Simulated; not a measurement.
## The hBN bilayer (AB) between two gates

Aim: screening and gap of the neutral hBN bilayer (AB) between oppositely charged gates.

Program: an electronic-structure code. Level of theory: plane-wave DFT, PBE-D3(BJ), built-in PAW, in the first sound run; inputs show where later runs differ. Results are calculated unless marked as measured.

Most raw output is cut from this account.

## (1) Starting point

The cell holds 4 atoms: 2 N and 2 B. Cell: a = 2.512 Å, b = 2.512 Å, c = 37.400 Å, α = 90.0°, β = 90.0°, γ = 120.0°. Regions: layer 1: hBN, 2 atoms (1 N and 1 B); layer 2: hBN, 2 atoms (1 N and 1 B). Vacuum lies along c.

## (2) Relaxation

The starting cell is a guess, so the in-plane lattice and the atoms are relaxed first, with the slab cut off from its images along the normal.

The input, input.yaml:

```yaml
crystal:
  lattice:
    - [2.512, 0.0, 0.0]
    - [-1.256, 2.1754558143, 0.0]
    - [0.0, 0.0, 37.3999999994]
  atoms:
    - { symbol: "N", position: [0.6666666667, 0.3333333333, 0.4572192513] }
    - { symbol: B, position: [0.3333333333, 0.6666666667, 0.4572192513] }
    - { symbol: "N", position: [0.0, 0.0, 0.5427807487] }
    - { symbol: B, position: [0.6666666667, 0.3333333333, 0.5427807487] }
  periodic: [true, true, false]
kpoints:
  mp_grid: { grid: [18, 18, 1] }
hamiltonian:
  xc: pbe
  dispersion: d3bj
scf:
  occupations: { method: fermi_dirac, width: 0.05 }
  convergence: { dr2_threshold: 1.0e-09 }
relax:
  f_tol: 0.004
  max_steps: 90
  cell: {}
output:
  write_potential: true
  write_density: true
  volumetric_format: npy
```

Started as:

```console
$ dft run input.yaml --threads 2 --pin off --max-ram 4096MiB --backend cpu --events-out ev --progress --plain --runs-dir out
```

Wall time 49 s (2 threads of Intel Xeon at 2.70GHz, shared host); peak memory 0.48 GiB; 93 s of CPU time.

The steps of the relaxation:

```
step  energy less that of the first step (eV)  largest force component (eV/Å)  volume (Å³)
   1                                   0.0000                          0.0561       204.38
   2                                   0.0014                          0.0540       203.94
   3                                   0.0006                          0.0205       201.93
   4                                  -0.0020                          0.0276       203.83
   5                                  -0.0043                          0.0093       203.67
   6                                  -0.0044                          0.0142       203.69
   7                                  -0.0044                          0.0005       203.67
  8*                                  -0.0040                          0.0005       203.67
```

Relaxation steps marked * repeat the geometry before them on a plane-wave basis chosen anew for their cell, so energy and pressure can jump there. Relaxation steps 2, 3 were tried and not accepted.

The run keeps the 6 symmetry operations that it works with, so distortions that break them were not tested.

```
cell as run  before  after  change
      a (Å)   2.512  2.508  -0.2 %
      b (Å)   2.512  2.508  -0.2 %
```

The atoms that moved most (Å, along periodic axes as changes of fractional coordinates times the final cell, across vacuum about the mean position):

```
atom     dx     dy      dz  length
  N3  0.000  0.000   0.071   0.071
  N1  0.000  0.000  -0.070   0.070
  B2  0.000  0.000  -0.070   0.070
  B4  0.000  0.000   0.069   0.069
```

Final coordinates:

```cif
data_structure
_symmetry_space_group_name_H-M 'P 1'
_symmetry_Int_Tables_number 1
_cell_length_a 2.5076
_cell_length_b 2.5076
_cell_length_c 37.4000
_cell_angle_alpha 90.000
_cell_angle_beta 90.000
_cell_angle_gamma 120.000
_cell_volume 203.67
loop_
_atom_site_label
_atom_site_type_symbol
_atom_site_fract_x
_atom_site_fract_y
_atom_site_fract_z
_atom_site_occupancy
N1 N 0.66667 0.33333 0.45534 1
B2 B 0.33333 0.66667 0.45536 1
N3 N 0.00000 0.00000 0.54467 1
B4 B 0.66667 0.33333 0.54463 1
```

Numbers from this step:

```yaml
gap_on_the_k_mesh: 4.493 eV
```

The lattice constant a goes from 2.512 to 2.508 Å.

## (3) Gated layer, displacement field 0, start network

The slab is cut off from its images along the normal. Two sheets of opposite charge stand for the gates, so the stack stays neutral in a displacement field; barriers ahead of the sheets keep electrons from leaking to them. The uncharged case sets the zero.

The cell differs from the one that the last finished run ended in (c 37.400 → 36.541 Å).

The input, input.yaml:

```yaml
crystal:
  lattice:
    - [2.507647878, 0.0, 0.0]
    - [-1.253823939, 2.1716867661, 0.0]
    - [0.0, 0.0, 36.5412825128]
  atoms:
    - { symbol: "N", position: [0.6666666667, 0.3333333333, 0.4542807165] }
    - { symbol: B, position: [0.3333333333, 0.6666666667, 0.4543049636] }
    - { symbol: "N", position: [0.0, 0.0, 0.5457192835] }
    - { symbol: B, position: [0.6666666667, 0.3333333333, 0.5456759975] }
  periodic: [true, true, false]
  symmetry: { detect: true }
kpoints:
  mp_grid: { grid: [36, 36, 1] }
  band_path:
    path: [[0, 0, 0], [0.5, 0, 0], [0.33333333, 0.33333333, 0], [0, 0, 0]]
    npoints: 16
hamiltonian:
  xc: pbe
  dispersion: d3bj
scf:
  occupations: { method: fermi_dirac, width: 0.02585 }
  convergence: { dr2_threshold: 1.0e-10 }
output:
  forces: true
  eigenvalues: true
  dos: { projected: true, e_range: [-3, 3], de: 0.01 }
  write_potential: true
  write_density: true
  volumetric_format: npy
  elf: true
external_charges:
  - { charge: 0, barrier: 10, axis: 3, height: 23.441, sigma: 0.25 }
  - { charge: 0, barrier: 10, axis: 3, height: 13.1, sigma: 0.25 }
```

Elapsed: 28 s, on 2 threads; peak memory 0.63 GiB; 54 s of CPU time.

This step gave:

- gap on the k-mesh: 4.494 eV
- gap along the path: 4.494 eV
- smallest direct gap along the path: 4.540 eV
- gap, the smaller of path and mesh: 4.494 eV
- potential beyond the upper barrier and gate, less the barrier, from the Fermi level: 3.602 eV

Running mean over a fixed 2.8 Å (it still follows the layers) of the planar mean; beyond a gate it holds the 10 eV model barrier. Table of electron's electrostatic potential energy less the Fermi level by z:

```
z (Å)  electron's electrostatic potential energy less the Fermi level (eV)
    4                                                                 13.5
    5                                                                 13.5
    6                                                                 13.5
    7                                                                 13.5
    8                                                                 13.5
    9                                                                 13.5
   10                                                                 13.5
   11                                                                 13.5
   12                                                                 12.4
   13                                                                 8.85
   14                                                                 5.15
   15                                                                0.126
   16                                                                -6.98
   17                                                                -7.24
   18                                                                -2.94
   19                                                                -6.06
   20                                                                -7.26
   21                                                                -4.97
   22                                                                 3.16
   23                                                                 6.99
   24                                                                 10.6
   25                                                                 13.5
   26                                                                 13.6
   27                                                                 13.6
   28                                                                 13.6
   29                                                                 13.6
   30                                                                 13.6
   31                                                                 13.6
   32                                                                 13.6
   33                                                                 13.6
```

The density of states has structure finer than the step of the table below, so its rows give means over 0.2 eV, whole bins alone (the curve runs from -3 to 3 eV). Peaks (eV: height): 2.28: 1.02, 2.38: 2.85, 2.49: 1.52, 2.82: 3.02.

Table of density of states by energy, zero at the Fermi level of the run, which the smearing sets inside the gap; means over each step:

```
energy (eV)  density of states (states/eV a cell)
       -2.8                                 0.961
       -2.6                                 0.778
       -2.4                                 0.589
       -2.2                                 0.144
       -2.0                                     0
       -1.8                                     0
       -1.6                                     0
       -1.4                                     0
       -1.2                                     0
       -1.0                                     0
       -0.8                                     0
       -0.6                                     0
       -0.4                                     0
       -0.2                                     0
        0.0                                     0
        0.2                                     0
        0.4                                     0
        0.6                                     0
        0.8                                     0
        1.0                                     0
        1.2                                     0
        1.4                                     0
        1.6                                     0
        1.8                                     0
        2.0                                     0
        2.2                                 0.153
        2.4                                  1.49
        2.6                                  1.19
        2.8                                  1.64
```

Projected DOS per atom over height of the atomic layer and energy from the Fermi level. Layers: BN BN from below.

Values in states/eV, 22 rows by 2 columns, each cell a mean:
```
0.334 0.430
0.302 0.283
0.345 0.121
0.000 0.000
0.000 0.000
0.000 0.000
0.000 0.000
0.000 0.000
0.000 0.000
0.000 0.000
0.000 0.000
0.000 0.000
0.000 0.000
0.000 0.000
0.000 0.000
0.000 0.000
0.000 0.000
0.000 0.000
0.000 0.000
0.068 0.143
0.184 0.201
0.247 0.282
```
Columns: height of the atomic layer (Å) from 16.6 to 19.9; rows upwards: energy from the Fermi level (eV) from -2.98 to 2.97.

The electronic bands at the labelled points (eV, zero at the Fermi level of the run, which the smearing sets inside the gap):

```
  point  band 5  band 6  band 7  band 8  band 9  band 10  band 11  band 12
      Γ   -3.68   -3.68   -3.57   -3.57    2.92     3.89     6.05     9.25
halfway   -6.40   -5.49   -5.29   -5.18    4.81     5.41     6.11     7.55
      M   -6.47   -6.36   -3.37   -3.05    2.25     2.80     7.42     7.52
halfway   -7.81   -7.70   -2.98   -2.70    2.36     2.76     9.21     9.39
      K   -9.49   -9.39   -2.36   -2.24    2.30     2.47     9.89    10.09
halfway   -6.25   -6.14   -5.89   -5.02    5.47     5.57     5.74     7.33
      Γ   -3.68   -3.68   -3.57   -3.57    2.92     3.89     6.05     9.25
```

Valence density in the ca plane at fractional y = 0.333, with atoms of N and B within 0.2 Å of it. It is the smooth field of the valence electrons, not physical close to the nuclei.

Values in e/Å³, 5 rows by 16 columns, each cell a mean:
```
0.0 0.0 0.0 0.0 0.0 0.0 0.0 1.0 1.6 0.1 0.2 0.8 0.2 0.0 0.0 0.0
0.0 0.0 0.0 0.0 0.0 0.0 0.0 1.6 2.5 0.1 0.2 0.5 0.2 0.0 0.0 0.0
0.0 0.0 0.0 0.0 0.0 0.0 0.0 1.0 1.5 0.1 0.2 0.8 0.2 0.0 0.0 0.0
0.0 0.0 0.0 0.0 0.0 0.0 0.0 0.4 0.5 0.1 0.2 0.9 0.2 0.0 0.0 0.0
0.0 0.0 0.0 0.0 0.0 0.0 0.0 0.4 0.5 0.1 0.2 0.9 0.2 0.0 0.0 0.0
```
Columns run along c (16.0 Å, from fractional 0.24 to 0.67 of the cell), rows up along a (2.5 Å). Atoms in or near the plane, at fractional coordinates: N at (0.45, 0.67), B at (0.55, 0.67).

Electrostatic potential energy in the ca plane at fractional y = 0.333, with atoms of N and B within 0.2 Å of it. With pseudopotentials it is smooth inside the atoms' cores, unlike the true potential.

Ten even steps from '0' (-47 eV) to '9' (10 eV), each cell a mean:
```
99999999999998888887742578887642467888888999
99999999999998888887500268887510157888888999
99999999999998888887500168887500057888888999
99999999999998888887610278887620167888888999
99999999999998888887754678887754577888888999
99999999999998888887765677888766678888888999
99999999999998888887765677888765678888888999
99999999999998888887766678888765678888888999
```
Columns run along c (16.0 Å, from fractional 0.24 to 0.67 of the cell; values clipped at the 3rd and 97th percentile), rows up along a (2.5 Å). Atoms in or near the plane, at fractional coordinates: N at (0.45, 0.67), B at (0.55, 0.67).

ELF in the ca plane at fractional y = 0.333, with atoms of N and B within 0.2 Å of it. It is the smooth field of the valence electrons, not physical close to the nuclei.

Ten even steps from '0' (0.00) to '9' (0.81), each cell a mean:
```
00000000000000000136999984002678763100000000
00000000000000000258975896102432343100000000
00000000000000000258951796102300032100000000
00000000000000000247987995102443443100000000
00000000000000000136899974002688863100000000
00000000000000000013567641003689864100000000
00000000000000000002344431003688864100000000
00000000000000000013678752003689864100000000
```
Columns run along c (16.0 Å, from fractional 0.24 to 0.67 of the cell), rows up along a (2.5 Å). Atoms in or near the plane, at fractional coordinates: N at (0.45, 0.67), B at (0.55, 0.67).

The gap, the smaller of path and mesh, is 4.494 eV.

## (4) Gated layer, displacement field 0.905 V/nm

Changes to input.yaml since step 3:

```diff
@@ -26,3 +26,2 @@
   eigenvalues: true
-  dos: { projected: true, e_range: [-3, 3], de: 0.01 }
   write_potential: true
@@ -30,5 +29,6 @@
   volumetric_format: npy
-  elf: true
 external_charges:
   - { charge: 0, barrier: 10, axis: 3, height: 23.441, sigma: 0.25 }
+  - { charge: -0.002723, axis: 3, height: 24.941, sigma: 0.5 }
   - { charge: 0, barrier: 10, axis: 3, height: 13.1, sigma: 0.25 }
+  - { charge: 0.002723, axis: 3, height: 11.6, sigma: 0.5 }
```

It took 29 s on 2 threads; peak memory 0.62 GiB; 56 s of CPU time.

Numbers from this step:

| Quantity | Value |
| --- | --- |
| gap on the k-mesh | 4.418 eV |
| gap along the path | 4.418 eV |
| smallest direct gap along the path | 4.424 eV |
| gap, the smaller of path and mesh | 4.418 eV |
| potential beyond the upper barrier and gate, less the barrier, from the Fermi level | 4.006 eV |

Electronic bands along the path, in eV, zero at the Fermi level of the run, which the smearing sets inside the gap:

```
  point  band 5  band 6  band 7  band 8  band 9  band 10  band 11  band 12
      Γ   -3.75   -3.75   -3.52   -3.52    2.88     3.90     6.04     9.18
halfway   -6.42   -5.49   -5.36   -5.14    4.76     5.41     6.11     7.54
      M   -6.54   -6.31   -3.41   -3.03    2.22     2.81     7.35     7.56
halfway   -7.88   -7.66   -3.03   -2.68    2.32     2.78     9.15     9.43
      K   -9.56   -9.34   -2.43   -2.19    2.23     2.51     9.89    10.01
halfway   -6.32   -6.10   -5.92   -5.02    5.37     5.58     5.79     7.31
      Γ   -3.75   -3.75   -3.52   -3.52    2.88     3.90     6.04     9.18
```

The gap, the smaller of path and mesh, is 4.418 eV.

## (5) Gated layer, displacement field 1.81 V/nm

Changes to input.yaml since step 4:

```diff
@@ -31,4 +31,4 @@
   - { charge: 0, barrier: 10, axis: 3, height: 23.441, sigma: 0.25 }
-  - { charge: -0.002723, axis: 3, height: 24.941, sigma: 0.5 }
+  - { charge: -0.005446, axis: 3, height: 24.941, sigma: 0.5 }
   - { charge: 0, barrier: 10, axis: 3, height: 13.1, sigma: 0.25 }
-  - { charge: 0.002723, axis: 3, height: 11.6, sigma: 0.5 }
+  - { charge: 0.005446, axis: 3, height: 11.6, sigma: 0.5 }
```

Wall time 34 s (2 threads); peak memory 0.62 GiB; 66 s of CPU time.

The electronic bands at the labelled points (eV, zero at the Fermi level of the run, which the smearing sets inside the gap):

```
  point  band 5  band 6  band 7  band 8  band 9  band 10  band 11  band 12
      Γ   -3.81   -3.81   -3.47   -3.47    2.82     3.93     6.05     9.11
halfway   -6.45   -5.48   -5.42   -5.08    4.68     5.44     6.13     7.52
      M   -6.60   -6.26   -3.45   -3.00    2.19     2.83     7.28     7.61
halfway   -7.94   -7.61   -3.08   -2.64    2.27     2.81     9.09     9.48
      K   -9.62   -9.29   -2.50   -2.14    2.16     2.56     9.89     9.94
halfway   -6.38   -6.05   -5.94   -5.01    5.25     5.57     5.87     7.31
      Γ   -3.81   -3.81   -3.47   -3.47    2.82     3.93     6.05     9.11
```

The gap, the smaller of path and mesh, is 4.309 eV.

## (6) Gated layer, displacement field 2.71 V/nm

Changes to input.yaml since step 5:

```diff
@@ -31,4 +31,4 @@
   - { charge: 0, barrier: 10, axis: 3, height: 23.441, sigma: 0.25 }
-  - { charge: -0.005446, axis: 3, height: 24.941, sigma: 0.5 }
+  - { charge: -0.008169, axis: 3, height: 24.941, sigma: 0.5 }
   - { charge: 0, barrier: 10, axis: 3, height: 13.1, sigma: 0.25 }
-  - { charge: 0.005446, axis: 3, height: 11.6, sigma: 0.5 }
+  - { charge: 0.008169, axis: 3, height: 11.6, sigma: 0.5 }
```

Wall time 33 s (2 threads); peak memory 0.62 GiB.

The gap, the smaller of path and mesh, is 4.193 eV.

## (7) Gated layer, displacement field 3.62 V/nm

Changes to input.yaml since step 6:

```diff
@@ -26,2 +26,3 @@
   eigenvalues: true
+  dos: { projected: true, e_range: [-3, 3], de: 0.01 }
   write_potential: true
@@ -29,6 +30,7 @@
   volumetric_format: npy
+  elf: true
 external_charges:
   - { charge: 0, barrier: 10, axis: 3, height: 23.441, sigma: 0.25 }
-  - { charge: -0.008169, axis: 3, height: 24.941, sigma: 0.5 }
+  - { charge: -0.010892, axis: 3, height: 24.941, sigma: 0.5 }
   - { charge: 0, barrier: 10, axis: 3, height: 13.1, sigma: 0.25 }
-  - { charge: 0.008169, axis: 3, height: 11.6, sigma: 0.5 }
+  - { charge: 0.010892, axis: 3, height: 11.6, sigma: 0.5 }
```

Wall time 24 s (2 threads); peak memory 0.62 GiB; 48 s of CPU time.

The gap, the smaller of path and mesh, is 4.077 eV.

(Continued in part 2 of 2.)

[Logs are printed without paths, hosts, clocks, repeated set-up lines and the standing remarks that a program may print on its own settings, such as how far it seeks lower states.]

[Hosts, paths, dates, database ids (printed as entryN), source tags and the programs' standing remarks are cut or masked in the printed files.]

[Maps of the electrostatic potential energy from the program leave out the sawtooth potential of an applied field or a dipole correction, so their vacuum need not be flat; planar profiles and work functions include it.]
